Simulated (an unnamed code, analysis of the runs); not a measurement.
# Scatterers in a linear In chain, part 3 of 6

Wanted: T(E), conductance and thermopower of the chain with each of a few defects.

unnamed code; DFT LDA, plane waves, PAW; relaxation of a chain's period (the session's first sound run).

So far, channels at the energy nearest the Fermi level, one spin: step 3 (the perfect wire) 3.

### Step 5. The open system, 12 atoms, defect one In replaced by C

This step: DFT LDA, plane waves, PAW; transmission of a junction in a chain (unnamed code).

The cell is now read as a scatterer between two semi-infinite leads, named by two sites one period apart. The scattering states in its self-consistent potential are matched to the leads' states at each energy. One point across is taken, as for a wire in vacuum.

File input.yaml:

```yaml
crystal:
  lattice:
    - [7.5, 0.0, 0.0]
    - [0.0, 7.5, 0.0]
    - [0.0, 0.0, 31.013661297]
  atoms:
    - { symbol: In, position: [0.5, 0.5, 0.0] }
    - { symbol: In, position: [0.5, 0.5, 0.086525475] }
    - { symbol: In, position: [0.5, 0.5, 0.17305095] }
    - { symbol: In, position: [0.5, 0.5, 0.259576425] }
    - { symbol: In, position: [0.5, 0.5, 0.3489777783] }
    - { symbol: In, position: [0.5, 0.5, 0.4369817206] }
    - { symbol: C, position: [0.5, 0.5, 0.5] }
    - { symbol: In, position: [0.5, 0.5, 0.5630182794] }
    - { symbol: In, position: [0.5, 0.5, 0.6510222217] }
    - { symbol: In, position: [0.5, 0.5, 0.740423575] }
    - { symbol: In, position: [0.5, 0.5, 0.82694905] }
    - { symbol: In, position: [0.5, 0.5, 0.913474525] }
kpoints:
  mp_grid: { grid: [1, 1, 4] }
scf:
  occupations: { method: fermi_dirac, width: 0.05 }
hamiltonian:
  xc: lda
output:
  transmission:
    e_range: [-2, 2]
    de: 0.035
    kmesh: [1, 1]
    reduced_basis: true
    leads: [[11, 0]]
  dos: { projected: true, e_range: [-4, 3] }
  write_potential: true
  write_density: true
  volumetric_format: npy
  elf: true
```

On the command line:

```console
dft run input.yaml --threads 4 --pin off --max-ram 8192MiB --backend cpu --events-out ev --progress --plain --runs-dir out
```

Numbers of over 12 decimals in the logs are rounded to 6 here.

Log:

```text
[...]
Crystal: 12 atoms, lattice volume = 1744.518 Å³
Basis set: ecut = 420 eV, 34127 PW (Γ)
Bands: 89, of which v1, the nominal top of the filled ones, is band 74 counted from 1 (73 counted from 0)
Symmetry: 16 space group operations
[...]
k-points: 3 of 4
[...]
SCF iter   1: F=—  HF=-60250.533171 eV  |F-HF|=—  |Δ(HF+E_count)|=         —  Δρ=3.98e-3  dr2=3.40e0  ethr=1.77e-3  ⟨swp⟩=6.0  Hψ=931  notcnv=0
[...]
SCF iter  11: F=-60250.362377 eV  HF=-60250.362377 eV  |F-HF|=3.04e-8  |Δ(HF+E_count)|=   1.08e-8  Δρ=7.43e-7  dr2=4.26e-8  ethr=6.80e-11  ⟨swp⟩=11.0  Hψ=693  notcnv=0
SCF 1 converged in 11 iterations: F = -60250.362377 eV  dr2 = 4.26e-8
[...]
transmission: 39 of 234 steps passed
transmission: 78 of 234 steps passed
[...]
transmission: 234 of 234 steps passed
WARN: The output density's exchange-correlation potential varies sharply where the density is thin. Do not read a vacuum level from v_tot or v_xc, or from such a field of the output density. On a cell that repeats whose density bears no net charge and no dipole along the vacuum's axis use v_es (v_loc + v_h of the components); under efield.dipole_correction with no amplitude use v_es + v_field, which holds any externa [...]
SCF converged after 11 iterations
Free energy (F): -60250.362377 eV
[...]
Internal energy: -60250.205683 eV  (E = F + TS)
E sigma→0 (E₀):  -60250.284030 eV
Entropy (-TS):   -0.156694 eV (-13.058 meV/atom)
Fermi energy:    -1.589648 eV
[...]
--- Band table (eV) ---
  k-point 0: bands = [... 70 lower, -1.7919, -1.7919, -1.6862, -1.6862, -1.3304, -1.3304, -1.1251, -1.1251, ... 11 higher]
  k-point 1: bands = [... 70 lower, -1.8074, -1.8074, -1.6467, -1.6467, -1.4031, -1.4031, -1.0368, -1.0368, ... 11 higher]
  k-point 2: bands = [... 70 lower, -1.8185, -1.7581, -1.5955, -1.5955, -1.4746, -1.4746, -1.3812, -0.9424, ... 11 higher]
--- Transmission ---
  basis      : 497 plane waves across, 39 finite elements along
  points     : 1, standing for a mesh of 1 x 1
[...]
crystal 0  : In1, at the sites [11, 0], period 2.6835 Å, over 18.78 Å; its Hamiltonian steps by up to 37.4 meV: too much for a lead, lay more layers or, if its atoms are ordered, name the step of that order
[...]
filled         : 23.9 meV over the level at which it is neutral
    channels       : 3.000000e0 a spin
[...]
junction   : crystal 0 to crystal 0, 0.64 to 28.97 Å
    transmission   : 1.761483e0 a spin
    error estimate : 4.429384e-4 a spin from the reduction of the transverse basis, at the most 1.294859e-3 at -0.145000 eV
    conductance    : 2.3830e14 S/m² at 300 K (2.3803e14 on every other energy)
    error estimate : 0.1 % from the energy spacing and 0.0 % from band edges of the leads and from resonances (wavevectors taken as independent; lower de), 0.0 % from the reduction of the transverse basis, 4.6 % from the steps of its leads' Hamiltonians or their offsets (lay more layers), 1.3 % from the distance to neutral
    resistance     : 1.7766e-3 Ω µm² beyond half of each lead's own
```

The job ended after 44 s (4 threads of Arm Neoverse V1, shared host; peak memory 2.6 GiB).

Numbers from this step:

```yaml
energy_at_zero_smearing: -60250.2840 eV
transmission_at_the_energy_nearest_the_fermi_level_one_spin: 1.761
step_of_the_lead_s_hamiltonian: 37.4 meV
conductance_of_the_junction: 1.730 G₀
```

Table of transmission, one spin by energy, zero at the Fermi level:

| energy (eV) | transmission, one spin |
| --- | --- |
| -2.000 | 0.809 |
| -1.895 | 0.810 |
| -1.790 | 0.808 |
| -1.685 | 0.801 |
| -1.615 | 0.792 |
| -1.510 | 0.760 |
| -1.405 | 0.646 |
| -1.300 | 0 |
| -1.195 | 0 |
| -1.090 | 0 |
| -0.985 | 0 |
| -0.915 | 0 |
| -0.810 | 0.674 |
| -0.705 | 0.783 |
| -0.600 | 0.797 |
| -0.495 | 0.793 |
| -0.390 | 0.784 |
| -0.285 | 0.786 |
| -0.215 | 0.932 |
| -0.110 | 1.48 |
| -0.005 | 1.76 |
| 0.100 | 1.69 |
| 0.205 | 1.56 |
| 0.310 | 1.48 |
| 0.415 | 1.45 |
| 0.485 | 1.44 |
| 0.590 | 1.45 |
| 0.695 | 1.46 |
| 0.800 | 1.46 |
| 0.905 | 1.45 |
| 1.010 | 1.44 |
| 1.115 | 1.42 |
| 1.185 | 1.40 |
| 1.290 | 1.39 |
| 1.395 | 1.37 |
| 1.500 | 1.37 |
| 1.605 | 1.37 |
| 1.710 | 1.39 |
| 1.815 | 1.41 |
| 1.885 | 1.43 |

Open channels of the lead, one spin against energy, zero at the Fermi level:

| energy (eV) | open channels of the lead, one spin |
| --- | --- |
| -2.000 | 1 |
| -1.895 | 1 |
| -1.790 | 1 |
| -1.685 | 1 |
| -1.615 | 1 |
| -1.510 | 1 |
| -1.405 | 1 |
| -1.300 | 0 |
| -1.195 | 0 |
| -1.090 | 0 |
| -0.985 | 0 |
| -0.915 | 0 |
| -0.810 | 1 |
| -0.705 | 1 |
| -0.600 | 1 |
| -0.495 | 1 |
| -0.390 | 1 |
| -0.285 | 3 |
| -0.215 | 3 |
| -0.110 | 3 |
| -0.005 | 3 |
| 0.100 | 3 |
| 0.205 | 3 |
| 0.310 | 3 |
| 0.415 | 3 |
| 0.485 | 3 |
| 0.590 | 3 |
| 0.695 | 3 |
| 0.800 | 3 |
| 0.905 | 3 |
| 1.010 | 3 |
| 1.115 | 3 |
| 1.185 | 3 |
| 1.290 | 3 |
| 1.395 | 3 |
| 1.500 | 3 |
| 1.605 | 3 |
| 1.710 | 3 |
| 1.815 | 3 |
| 1.885 | 3 |

Projected DOS an atom over height of the atomic layer and energy from the Fermi level. Layers: In In In In In In C In In In In In (hydrogen named only where alone); broadened by a Gaussian of 0.15 eV, since few k-points sample the long cell.

Ten even steps from '0' (0.01 states/eV) to '9' (4.07 states/eV), each cell a mean:
```
020211011202
202020002020
313131113131
133141114133
232241114223
432550105523
445530103554
332210101223
000013831000
000013931000
000000100000
000000000000
000000000000
000000000000
000000000000
000000000000
000000000000
000000000000
000000000000
000000000000
000000000000
000000000000
```
Columns: height of the atomic layer (Å) from 0 to 28.3 (not evenly spaced); rows upwards: energy from the Fermi level (eV) from -3.98 to 1.47.

Valence density in the ca plane at fractional y = 0.500, with atoms of In and C within 0.2 Å of it. It is the smooth field of the valence electrons, not physical close to the nuclei.

Values in units of 1e0 e/Å³, 11 rows by 16 columns, each cell a mean:
```
0.0 0.0 0.0 0.0 0.0 0.0 0.0 0.0 0.0 0.0 0.0 0.0 0.0 0.0 0.0 0.0
0.0 0.0 0.0 0.0 0.0 0.0 0.0 0.0 0.0 0.0 0.0 0.0 0.0 0.0 0.0 0.0
0.0 0.0 0.0 0.0 0.0 0.0 0.0 0.0 0.0 0.0 0.0 0.0 0.0 0.0 0.0 0.0
0.1 0.2 0.1 0.1 0.2 0.1 0.1 0.2 0.1 0.1 0.1 0.2 0.1 0.2 0.1 0.1
0.3 2.8 1.2 0.5 3.2 0.6 1.2 2.9 0.7 0.9 1.6 2.5 0.3 2.6 1.4 0.4
0.5 6.9 2.7 1.0 7.9 1.2 2.6 7.0 1.2 1.4 3.7 6.1 0.5 6.4 3.3 0.7
0.2 1.4 0.7 0.3 1.6 0.4 0.6 1.4 0.4 0.5 0.8 1.3 0.2 1.3 0.8 0.3
0.1 0.1 0.1 0.1 0.1 0.1 0.1 0.1 0.1 0.1 0.1 0.1 0.1 0.1 0.1 0.1
0.0 0.0 0.0 0.0 0.0 0.0 0.0 0.0 0.0 0.0 0.0 0.0 0.0 0.0 0.0 0.0
0.0 0.0 0.0 0.0 0.0 0.0 0.0 0.0 0.0 0.0 0.0 0.0 0.0 0.0 0.0 0.0
0.0 0.0 0.0 0.0 0.0 0.0 0.0 0.0 0.0 0.0 0.0 0.0 0.0 0.0 0.0 0.0
```
Columns run along c (16.0 Å, from fractional 0.21 to 0.73 of the cell), rows up along a (7.5 Å). Atoms in or near the plane, at fractional coordinates: In at (0.26, 0.50), In at (0.35, 0.50), In at (0.44, 0.50), C at (0.50, 0.50), In at (0.56, 0.50), In at (0.65, 0.50).

Electrostatic potential energy in the ca plane at fractional y = 0.500, with atoms of In and C within 0.2 Å of it. With pseudopotentials it is smooth inside the atoms' cores, unlike the true potential.

Values in eV, 11 rows by 16 columns, each cell a mean:
```
  2   2   2   2   2   2   2   3   3   3   3   2   2   2   2   2
  2   2   2   2   2   2   2   3   3   3   3   2   2   2   2   2
  2   1   2   2   1   1   2   2   3   3   2   1   2   1   1   2
  0  -4  -2  -1  -5  -1  -2  -4   2   3  -2  -4   0  -5  -3   0
 -6 -33 -20 -10 -36 -12 -19 -33 -11 -17 -22 -31  -6 -32 -22  -8
-11 -43 -29 -17 -46 -19 -28 -43 -26 -36 -33 -41 -10 -42 -32 -15
 -4 -24 -13  -6 -27  -8 -13 -24  -5  -7 -15 -22  -4 -23 -15  -5
  1  -1   0   0  -2   0   0  -1   3   3   0  -1   1  -2  -1   1
  2   2   2   2   1   2   2   2   3   3   3   2   2   1   2   2
  2   2   2   2   2   2   2   3   3   3   3   2   2   2   2   2
  2   2   2   2   2   2   2   3   3   3   3   2   2   2   2   2
```
Columns run along c (16.0 Å, from fractional 0.21 to 0.73 of the cell; values clipped at the 3rd and 97th percentile), rows up along a (7.5 Å). Atoms in or near the plane, at fractional coordinates: In at (0.26, 0.50), In at (0.35, 0.50), In at (0.44, 0.50), C at (0.50, 0.50), In at (0.56, 0.50), In at (0.65, 0.50).

ELF in the ca plane at fractional y = 0.500, with atoms of In and C within 0.2 Å of it. It is the smooth field of the valence electrons, not physical close to the nuclei.

Ten even steps from '0' (0.00) to '9' (0.78), each cell a mean:
```
00000000000000000000000000000000000000000000
00000000000000000000000000000000000000000000
01111110001110000011110000000111100000111001
12233321112221111222221222212222211112222112
33344433233433222343333333333334432223443223
44454444444443334544334555543344444334444444
45543344554333445543334688754333455433345544
45433334553333346433334899963333355433334543
44321133543102345321124997973101345331123543
34310013442000245310014941872000245310013443
34310023443000345310014974972100245320013543
45332233543323345432234999973323355332234543
45433334554333356533334799863333455433334543
44544444455443445543334567654334554433445444
33455443334443323444333444433344443233444333
22334332223332111233322222222233321122332222
11122211111111000112111111111112110001111111
00001000000000000000000000000000000000000000
00000000000000000000000000000000000000000000
00000000000000000000000000000000000000000000
```
Columns run along c (16.0 Å, from fractional 0.21 to 0.73 of the cell), rows up along a (7.5 Å). Atoms in or near the plane, at fractional coordinates: In at (0.26, 0.50), In at (0.35, 0.50), In at (0.44, 0.50), C at (0.50, 0.50), In at (0.56, 0.50), In at (0.65, 0.50).

By hand: the program gives 2.3830 × 10^14 S/m² over the cell's cross-section of 56.25 Å² = 5.625 × 10^-19 m², so one cell conducts 1.340 × 10^-4 S. Divided by G0 = 2e²/h = 7.748 × 10^-5 S this is 1.73 G0, a resistance of 7.46 kΩ.

The conductance is 1.73 G₀, with 3 channels a spin open in the lead. The lead's Hamiltonian steps by 37.4 meV, which the program calls too much for a lead.

### Step 6. Landauer integrals, 12 atoms

This step: Landauer integrals over the computed T(E), interpolated linearly between its energies (analysis of the runs above).

Conductance and thermopower are moments of T(E) over the thermal window; sliding the window along E stands for a gate that leaves T(E) rigid.

This step gave:

| Property | Result |
| --- | --- |
| conductance at 300 K, interpolated from T(E) | 1.727 G₀ |
| thermopower at 300 K | -2.923 μV/K |
| Lorenz number over L0 | 0.9432 |

T(E) held rigid; rough near sharp steps of T(E). Conductance at 300 K against shift of the leads' level:

| shift of the leads' level (eV) | conductance at 300 K (G₀) |
| --- | --- |
| -1.65 | 0.795 |
| -1.55 | 0.771 |
| -1.50 | 0.743 |
| -1.40 | 0.543 |
| -1.30 | 0.0680 |
| -1.25 | 0.0111 |
| -0.90 | 0.102 |
| -0.80 | 0.608 |
| -0.75 | 0.732 |
| -0.65 | 0.790 |
| -0.60 | 0.795 |
| -0.50 | 0.793 |
| -0.40 | 0.785 |
| -0.35 | 0.785 |
| -0.25 | 0.879 |
| -0.15 | 1.26 |
| -0.10 | 1.49 |
| 0.00 | 1.73 |
| 0.10 | 1.68 |
| 0.15 | 1.63 |
| 0.25 | 1.53 |
| 0.35 | 1.47 |
| 0.40 | 1.45 |
| 0.50 | 1.44 |
| 0.60 | 1.45 |
| 0.65 | 1.45 |
| 0.75 | 1.46 |
| 0.85 | 1.46 |
| 0.90 | 1.45 |
| 1.00 | 1.44 |
| 1.05 | 1.43 |
| 1.15 | 1.41 |
| 1.25 | 1.39 |
| 1.30 | 1.39 |
| 1.40 | 1.37 |
| 1.50 | 1.37 |
| 1.55 | 1.37 |
| 1.65 | 1.38 |

T(E) held rigid; rough near sharp steps of T(E). Table of thermopower at 300 K by shift of the leads' level:

| shift of the leads' level (eV) | thermopower at 300 K (μV/K) |
| --- | --- |
| -1.65 | 1.41 |
| -1.55 | 4.14 |
| -1.50 | 8.56 |
| -1.40 | 54.3 |
| -1.30 | 266 |
| -1.25 | 425 |
| -0.90 | -230 |
| -0.80 | -45.1 |
| -0.75 | -16.1 |
| -0.65 | -1.95 |
| -0.60 | -0.532 |
| -0.50 | 0.510 |
| -0.40 | 0.345 |
| -0.35 | -1.79 |
| -0.25 | -19.0 |
| -0.15 | -26.8 |
| -0.10 | -19.5 |
| 0.00 | -2.92 |
| 0.10 | 4.25 |
| 0.15 | 4.97 |
| 0.25 | 3.89 |
| 0.35 | 1.97 |
| 0.40 | 1.15 |
| 0.50 | 0.0180 |
| 0.60 | -0.416 |
| 0.65 | -0.419 |
| 0.75 | -0.145 |
| 0.85 | 0.297 |
| 0.90 | 0.514 |
| 1.00 | 0.851 |
| 1.05 | 0.950 |
| 1.15 | 0.994 |
| 1.25 | 0.852 |
| 1.30 | 0.725 |
| 1.40 | 0.395 |
| 1.50 | 0.00248 |
| 1.55 | -0.205 |
| 1.65 | -0.627 |

The two levels move by half the bias each and T(E) is held rigid. Current from the zero-bias T(E) against bias:

| bias (V) | current from the zero-bias T(E) (μA) |
| --- | --- |
| 0.000 | 0 |
| 0.100 | 13.3 |
| 0.200 | 26.0 |
| 0.300 | 37.8 |
| 0.400 | 48.4 |
| 0.500 | 58.1 |
| 0.600 | 67.2 |
| 0.700 | 76.0 |
| 0.800 | 84.6 |
| 0.900 | 93.3 |
| 1.000 | 102 |
| 1.100 | 111 |
| 1.200 | 119 |
| 1.300 | 128 |
| 1.400 | 137 |
| 1.500 | 145 |
| 1.600 | 154 |
| 1.700 | 161 |
| 1.800 | 168 |
| 1.900 | 173 |
| 2.000 | 179 |

By hand, Mott's formula: S = −(π²k²T/3e) d ln T/dE, and π²k²T/3e = 7.33 μV/K × eV at 300 K. The computed T is 1.63 at -0.075 eV and 1.73 at +0.065 eV, so d ln T/dE ≈ 0.404 per eV and S ≈ -2.96 μV/K, against -2.92 from the integrals.

The thermopower is -2.92 μV/K. The Lorenz ratio is 0.94, where the Wiedemann-Franz law gives 1. Moving the level by up to 0.1 eV either way gives -19 to 4.3 μV/K.

[end of part 3 of 6]

[Logs are printed without paths, hosts, clocks, repeated set-up lines and the standing remarks that a program may print on its own settings, such as how far it seeks lower states.]

[Hosts, paths, dates, database ids (printed as entryN), source tags and the programs' standing remarks are cut or masked in the printed files.]
